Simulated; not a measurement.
# Simulated STM of Ir(111)-(√3×√3)R30°-As, fcc site

What would an STM show on Ir(111)-(√3×√3)R30°-As, fcc site at several biases?

Program: an electronic-structure code. Level of theory: plane-wave DFT, r2SCAN, built-in PAW, in the first sound run; inputs show where later runs differ. Results are calculated unless marked as measured.

This is a report of a sequence of runs, with most program output left out.

### 1. The starting structure

The cell holds 13 atoms: 12 Ir and 1 As. Cell: a = 4.703 Å, b = 4.703 Å, c = 25.789 Å, α = 90.0°, β = 90.0°, γ = 60.0°. Vacuum lies along c.

### 2. Relaxing the slab

The structure is relaxed first, because levels and dipoles at a surface follow the positions of the outer atoms.

The input, input.yaml:

```yaml
crystal:
  lattice:
    - [4.7030203061, 0.0, 0.0]
    - [2.3515101531, 4.0729350596, 0.0]
    - [0.0, 0.0, 25.7894857258]
  atoms:
    - { symbol: Ir, position: [0.0, 0.0, 0.3295916828] }
    - { symbol: Ir, position: [0.33333333, 0.33333333, 0.3295916828] }
    - { symbol: Ir, position: [0.66666667, 0.66666667, 0.3295916828] }
    - { symbol: Ir, position: [0.0, 0.66666667, 0.4155579195] }
    - { symbol: Ir, position: [0.33333333, 0.0, 0.4155579195] }
    - { symbol: Ir, position: [0.66666667, 0.33333333, 0.4155579195] }
    - { symbol: Ir, position: [0.0, 0.33333333, 0.5015241562] }
    - { symbol: Ir, position: [0.33333333, 0.66666667, 0.5015241562] }
    - { symbol: Ir, position: [0.66666667, 0.0, 0.5015241562] }
    - { symbol: Ir, position: [0.0, 0.0, 0.5874903929] }
    - { symbol: Ir, position: [0.33333333, 0.33333333, 0.5874903929] }
    - { symbol: Ir, position: [0.66666667, 0.66666667, 0.5874903929] }
    - { symbol: As, position: [0.3333333333, 1.0, 0.6704083172] }
kpoints:
  mp_grid: { grid: [7, 7, 1] }
hamiltonian:
  xc: r2scan
scf:
  occupations: { method: fermi_dirac, width: 0.1 }
  convergence: { dr2_threshold: 1.0e-08 }
efield:
  axis: 3
  dipole_correction: true
  ramp_position: 0.97
  ramp_width: 0.06
relax:
  f_tol: 0.015
  max_steps: 90
  constraints: [{ sites: [0, 1, 2, 3, 4, 5] }]
output:
  write_potential: true
  write_density: true
  volumetric_format: npy
```

Run with:

```sh
> dft run input.yaml --threads 8 --pin off --max-ram 12288MiB --backend cpu --events-out ev --progress --plain --runs-dir out
```

Elapsed: 96 s, on 8 threads of Arm Neoverse V2, shared host; peak memory 4 GiB; 12 min of CPU time.

Step by step:

```csv
step,energy less that of the first step (eV),largest force component (eV/Å)
1,0.0000,3.4174
2,-0.5235,0.8568
3,-0.5160,0.3415
4,-0.5740,0.0759
5,-0.5743,0.0027
```

Relaxation step 3 was tried and not accepted.

The run keeps the 6 symmetry operations that it works with, so distortions that break them were not tested.

The atoms that moved most (Å):

```csv
atom,dx,dy,dz,length
As13,0.000,0.000,-0.299,0.299
Ir9,-0.019,0.000,-0.025,0.031
Ir7,0.009,-0.016,-0.025,0.031
Ir8,0.009,0.016,-0.025,0.031
Ir12,-0.001,0.002,-0.012,0.012
Ir10,0.002,0.000,-0.012,0.012
Ir11,-0.001,-0.002,-0.012,0.012
```

This step gave:

```
energy at zero smearing        : -148245.2778 eV
work function, upper face      : 4.902 eV
work function, lower face      : 5.508 eV
dipole along the normal        : 0.06424 e·Å
step between the vacuum levels : -0.6068 eV
```

The relaxation took 5 steps and lowered the energy by 0.57 eV; the largest force on the free atoms ends at 0.0027 eV/Å.

The work function of the upper face is 4.90 eV.

### 3. Band densities for the images

This step: plane-wave DFT, r2SCAN, built-in PAW; Tersoff-Hamann images.

In the Tersoff-Hamann model the current follows the density of the states between the Fermi level and the bias, at the tip's place. That density is a faint tail, so the mesh is dense, empty bands are added and converged tightly, and narrow windows give the spectrum.

The input, input.yaml:

```yaml
crystal:
  lattice:
    - [4.7030203061, 0.0, 0.0]
    - [2.3515101531, 4.0729350596, 0.0]
    - [0.0, 0.0, 25.7894857258]
  atoms:
    - { symbol: Ir, position: [1.7e-09, 0.0, 0.3295916828] }
    - { symbol: Ir, position: [0.3333333333, 0.3333333317, 0.3295916828] }
    - { symbol: Ir, position: [0.666666665, 0.6666666683, 0.3295916828] }
    - { symbol: Ir, position: [0.0, 0.6666666667, 0.4155579195] }
    - { symbol: Ir, position: [0.3333333333, 0.0, 0.4155579195] }
    - { symbol: Ir, position: [0.6666666667, 0.3333333333, 0.4155579195] }
    - { symbol: Ir, position: [0.0039794642, 0.3293538692, 0.5005741052] }
    - { symbol: Ir, position: [0.3333333333, 0.6706461308, 0.5005741052] }
    - { symbol: Ir, position: [0.6626872025, 0.0, 0.5005741052] }
    - { symbol: Ir, position: [0.000424776, 0.0, 0.5870296397] }
    - { symbol: Ir, position: [0.3333333333, 0.3329085574, 0.5870296397] }
    - { symbol: Ir, position: [0.6662418907, 0.6670914426, 0.5870296397] }
    - { symbol: As, position: [0.3333333333, 1.0, 0.6588332287] }
kpoints:
  mp_grid: { grid: [18, 18, 1] }
hamiltonian:
  xc: r2scan
scf:
  occupations: { method: fermi_dirac, width: 0.05 }
  convergence: { dr2_threshold: 1.0e-09 }
  n_extra_bands: 26
efield:
  axis: 3
  dipole_correction: true
  ramp_position: 0.97
  ramp_width: 0.06
output:
  band_densities:
    - { e_range: [-0.1, 0] }
    - { e_range: [-0.5, 0] }
    - { e_range: [-1.0, 0] }
    - { e_range: [0, 0.1] }
    - { e_range: [0, 0.5] }
    - { e_range: [0, 1.0] }
    - { e_range: [-2.0, -1.8] }
    - { e_range: [-1.8, -1.6] }
    - { e_range: [-1.6, -1.4] }
    - { e_range: [-1.4, -1.2] }
    - { e_range: [-1.2, -1.0] }
    - { e_range: [-1.0, -0.8] }
    - { e_range: [-0.8, -0.6] }
    - { e_range: [-0.6, -0.4] }
    - { e_range: [-0.4, -0.2] }
    - { e_range: [-0.2, 0.0] }
    - { e_range: [0.0, 0.2] }
    - { e_range: [0.2, 0.4] }
    - { e_range: [0.4, 0.6] }
    - { e_range: [0.6, 0.8] }
    - { e_range: [0.8, 1.0] }
    - { e_range: [1.0, 1.2] }
    - { e_range: [1.2, 1.4] }
    - { e_range: [1.4, 1.6] }
    - { e_range: [1.6, 1.8] }
    - { e_range: [1.8, 2.0] }
  band_residual_tolerance: 0.0001
  dos: { projected: true, e_range: [-5, 4] }
  write_potential: true
  write_density: true
  volumetric_format: npy
```

Run time: 2.2 min. Hardware: 8 threads; peak memory 6 GiB.

This step gave:

| Quantity | Value |
| --- | --- |
| energy at zero smearing | -148245.2961 eV |
| work function, upper face | 4.923 eV |
| work function, lower face | 5.520 eV |
| dipole along the normal | 0.06329 e·Å |
| decay constant at -0.1 V | 1.237 Å⁻¹ |
| decay constant at -0.5 V | 1.257 Å⁻¹ |
| decay constant at -1 V | 1.286 Å⁻¹ |
| decay constant at +0.1 V | 1.218 Å⁻¹ |
| decay constant at +0.5 V | 1.232 Å⁻¹ |
| decay constant at +1 V | 1.214 Å⁻¹ |
| step between the vacuum levels | -0.5978 eV |

Tip height over the top atom over a1 and a2. Constant current at the density 6.241e-06 e/Å^3, sample bias +0.5 V.

Values in Å, 12 rows by 16 columns, each cell a mean:
```
3.40 3.52 3.62 3.70 3.76 3.79 3.80 3.79 3.75 3.68 3.59 3.48 3.36 3.26 3.23 3.28
3.30 3.41 3.52 3.62 3.69 3.74 3.76 3.76 3.74 3.69 3.61 3.51 3.40 3.28 3.20 3.20
3.16 3.25 3.36 3.47 3.55 3.62 3.66 3.68 3.67 3.64 3.59 3.51 3.41 3.29 3.19 3.13
3.09 3.14 3.23 3.32 3.41 3.49 3.54 3.58 3.58 3.57 3.53 3.47 3.38 3.29 3.19 3.11
3.13 3.13 3.16 3.20 3.26 3.32 3.37 3.41 3.43 3.43 3.41 3.37 3.32 3.26 3.20 3.15
3.22 3.23 3.23 3.23 3.24 3.24 3.26 3.27 3.29 3.29 3.29 3.28 3.26 3.24 3.23 3.22
3.36 3.39 3.40 3.39 3.36 3.32 3.27 3.22 3.18 3.15 3.15 3.16 3.18 3.22 3.27 3.32
3.46 3.50 3.52 3.52 3.50 3.46 3.40 3.32 3.22 3.15 3.10 3.10 3.15 3.22 3.31 3.39
3.54 3.60 3.64 3.66 3.65 3.62 3.57 3.49 3.38 3.27 3.17 3.12 3.14 3.23 3.34 3.44
3.56 3.64 3.70 3.73 3.74 3.72 3.68 3.62 3.52 3.41 3.29 3.20 3.17 3.23 3.34 3.45
3.55 3.65 3.72 3.77 3.79 3.80 3.77 3.73 3.65 3.55 3.43 3.32 3.24 3.23 3.31 3.43
3.51 3.61 3.70 3.76 3.80 3.82 3.81 3.78 3.71 3.63 3.52 3.40 3.30 3.24 3.28 3.38
```
Columns: a1 from 0 to 0.944; rows upwards: a2 from 0 to 0.944.

Tip height over the top atom over a1 and a2. Constant current at the density 9.317e-07 e/Å^3, sample bias -0.1 V.

Ten even steps from '0' (3.18 Å) to '9' (3.79 Å):
```
456889999886542112
346788999887543111
234678888887643111
123456788876643200
002345667766543200
000134455665543210
000112344444432110
001111223333322111
122211111122211111
333332211100111122
444444321100001123
455665543210000134
566776654320000234
567888766432001234
678888887643111234
678899988754311134
568899998865421124
567899999876432123
```
Columns: a1 from 0 to 0.944; rows upwards: a2 from 0 to 0.944.

Tip height over the top atom over a1 and a2. Constant current at the density 7.417e-06 e/Å^3, sample bias -0.5 V.

Ten even steps from '_' (3.20 Å) to '@' (3.78 Å):
```
==++**%%%%@@@@@@@@%%%%**++--::....::
--==++##%%%%@@@@@@%%%%##++==::......
..--==**##%%%%%%%%%%%%##**==--......
__..--==++**##%%%%%%##**++==--..____
____..--==++****####****++==--..____
______..::--==++++**++++====--..____
______....::----==========--::....__
______......::::::--------::::......
....................................
::--------::::......______......::::
--==========--::....________....::--
==++++**++++====--..__________..::--
++****####****++==--..________..--==
++**##%%%%%%##**++==--..______..--==
**##%%%%%%%%%%%%##**==--........--==
++##%%%%@@@@@@%%%%##++==::......--==
++**%%%%@@@@@@@@%%%%**++--::....::==
==**##%%@@@@@@@@@@%%##**==--::..::--
```
Columns: a1 from 0 to 0.944; rows upwards: a2 from 0 to 0.944.

Tip height over the top atom over a1 and a2. Constant current at the density 1.222e-05 e/Å^3, sample bias -1 V.

Ten even steps from '0' (3.18 Å) to '9' (3.79 Å):
```
456889999886542112
345788999887543111
134678888887643111
023456788876543200
002345667766543200
000134455655443100
000112344444432110
000111223333322111
122111111122111111
333332211100011122
444444321100001123
455655443100000134
566776654320000234
567888765432000234
678888887643111134
578899988754311134
568899998865421124
467899999876432123
```
Columns: a1 from 0 to 0.944; rows upwards: a2 from 0 to 0.944.

Density over a1 and a2. Constant height 3.5 Å over the top atom, sample bias +1 V.

Ten even steps from '_' (0.67 × 1e-5 e/Å³) to '@' (2.79 × 1e-5 e/Å³):
```
..--==**##%%@@@@%%##**==--....____..
..::--++**##%%%%%%##**++--::..______
__..::--++**########**++--::..______
____..::--==++******++==--::..______
______..::----==++++====--::..______
________....::----------::....______
__________......::::::::......______
______________..............________
____________________________________
............______________________..
..::::::::......________________....
::----------::....______________....
----==++++====--::..____________..::
--==++******++==--::..__________..::
--++**########**++--::..________..::
--++**##%%%%%%##**++--::..______..::
--==**##%%@@@@%%##**==--....____....
::==++##%%@@@@@@%%##++--::..______..
```
Columns: a1 from 0 to 0.944; rows upwards: a2 from 0 to 0.944.

Table of local density of states 4 A over the top atom by energy, zero at the Fermi level; values in e/(Å³ eV):

```csv
energy (eV),mean over the cell,over As (atom 13),over Ir (atom 10)
-1.90,2.1e-6,5.1e-6,2.0e-6
-1.70,3.2e-6,6.1e-6,3.2e-6
-1.50,1.7e-6,3.7e-6,1.7e-6
-1.30,2.2e-6,4.3e-6,2.1e-6
-1.10,4.7e-6,1.0e-5,4.5e-6
-0.90,2.3e-6,5.2e-6,2.2e-6
-0.70,3.2e-6,6.6e-6,3.1e-6
-0.50,4.2e-6,7.9e-6,4.1e-6
-0.30,3.7e-6,7.0e-6,3.6e-6
-0.10,3.5e-6,6.3e-6,3.4e-6
-0.05,2.7e-6,5.1e-6,2.6e-6
0.05,2.7e-6,5.0e-6,2.7e-6
0.10,2.4e-6,4.2e-6,2.4e-6
0.30,4.2e-6,1.0e-5,4.0e-6
0.50,4.2e-6,7.9e-6,4.2e-6
0.70,4.2e-6,6.4e-6,4.2e-6
0.90,3.8e-6,6.9e-6,3.7e-6
1.10,6.0e-6,9.2e-6,6.0e-6
1.30,1.0e-5,2.3e-5,9.9e-6
1.50,1.4e-5,1.3e-5,1.4e-5
1.70,3.1e-6,2.0e-6,3.3e-6
1.90,2.9e-5,2.8e-5,3.0e-5
```

States from -0.5 to 0 eV. Table of planar mean of the window's density by height over the top atom:

```csv
height over the top atom (Å),planar mean of the window's density (e/Å³)
1.50,0.00110
1.75,6.1e-4
2.00,3.3e-4
2.25,1.8e-4
2.50,9.3e-5
2.75,4.9e-5
3.00,2.6e-5
3.25,1.4e-5
3.50,7.4e-6
3.75,3.9e-6
4.00,2.1e-6
4.25,1.1e-6
4.50,6.0e-7
4.75,3.2e-7
5.00,1.7e-7
5.25,9.3e-8
5.50,5.0e-8
5.75,2.7e-8
6.00,1.4e-8
6.25,7.8e-9
6.50,4.2e-9
6.75,2.2e-9
7.00,1.2e-9
```

Projected DOS per atom over height of the atomic layer and energy from the Fermi level. Layers: Ir3 Ir3 Ir3 Ir3 As from below.

Values in states/eV, 22 rows by 5 columns, each cell a mean:
```
0.24 0.25 0.24 0.25 0.41
0.16 0.17 0.14 0.15 0.20
0.21 0.19 0.18 0.21 0.37
0.30 0.30 0.27 0.29 0.60
0.22 0.18 0.27 0.57 1.22
0.43 0.22 0.30 0.50 0.83
0.66 0.70 0.74 0.71 0.52
1.09 1.44 1.31 0.86 0.32
1.30 1.37 1.30 0.86 0.37
1.28 0.94 0.77 0.78 0.28
1.18 0.88 0.78 0.81 0.43
1.40 0.91 0.83 1.27 0.37
1.37 0.91 0.98 1.37 0.58
1.33 0.79 1.11 1.21 0.75
1.29 0.86 0.94 1.07 0.61
1.30 0.93 0.90 1.18 0.72
1.63 0.68 0.72 1.06 0.64
2.04 1.31 1.31 1.49 0.60
1.51 1.54 1.48 1.59 0.64
1.36 1.38 1.47 1.52 0.69
0.91 1.12 1.22 1.42 0.86
0.82 0.95 1.02 0.96 0.46
```
Columns: height of the atomic layer (Å) from 8.5 to 17.0 (not evenly spaced); rows upwards: energy from the Fermi level (eV) from -4.97 to 3.92.

Band density in the ca plane at fractional y = 1.000, with atoms of Ir and As within 0.2 Å of it.

Values in units of 1e-2 Å⁻³, 7 rows by 16 columns, each cell a mean:
```
2.9 1.9 0.1 0.1 0.4 0.2 0.7 2.6 0.6 0.0 0.0 0.0 0.0 0.0 0.0 0.0
0.5 0.2 0.1 0.1 2.1 1.2 0.3 0.5 0.2 0.0 0.0 0.0 0.0 0.0 0.0 0.0
0.1 0.0 0.2 0.1 1.5 1.9 0.1 0.1 0.0 0.0 0.0 0.0 0.0 0.0 0.0 0.0
0.2 0.1 1.6 0.7 0.4 1.1 0.1 0.1 0.1 0.2 0.1 0.0 0.0 0.0 0.0 0.0
0.1 0.2 2.3 1.4 0.1 0.1 0.0 0.1 0.1 0.1 0.1 0.0 0.0 0.0 0.0 0.0
1.2 0.3 1.3 1.1 0.1 0.1 0.5 0.8 0.2 0.2 0.1 0.0 0.0 0.0 0.0 0.0
3.8 1.5 0.1 0.1 0.1 0.1 2.0 2.0 0.3 0.1 0.0 0.0 0.0 0.0 0.0 0.0
```
Columns run along c (16.0 Å, from fractional 0.31 to 0.93 of the cell), rows up along a (4.7 Å). Atoms in or near the plane, at fractional coordinates: Ir at (0.33, 0.00), Ir at (0.42, 0.33), Ir at (0.50, 0.66), Ir at (0.59, 0.00), As at (0.66, 0.33).

Band density in the ca plane at fractional y = 1.000, with atoms of Ir and As within 0.2 Å of it.

Ten steps, logarithmic in the rise over the least value, from '0' (-0.01 Å⁻³) to '9' (0.21 Å⁻³), each cell a mean:
```
99996334433344444478897543332222222222222222
78875344433566665467776533322222222222222222
55553344434699886445554433322222222222222222
44433333334688885433333333333222222222222222
44433344434688985333333333333322222222222222
44443567654577875334433444443332222222222222
44444688875345553334334444554332222222222222
44334788885333433333334420554332222222222222
44444788985334433334444433554332222222222222
77654578874344443466655555544332222222222222
99875345543344433688875554443322222222222222
99996333333333334689876544333222222222222222
```
Columns run along c (16.0 Å, from fractional 0.31 to 0.93 of the cell), rows up along a (4.7 Å). Atoms in or near the plane, at fractional coordinates: Ir at (0.33, 0.00), Ir at (0.42, 0.33), Ir at (0.50, 0.66), Ir at (0.59, 0.00), As at (0.66, 0.33).

(Part 1 of 2 ends here.)

[Logs are printed without paths, hosts, clocks, repeated set-up lines and the standing remarks that a program may print on its own settings, such as how far it seeks lower states.]

[Hosts, paths, dates, database ids (printed as entryN), source tags and the programs' standing remarks are cut or masked in the printed files.]
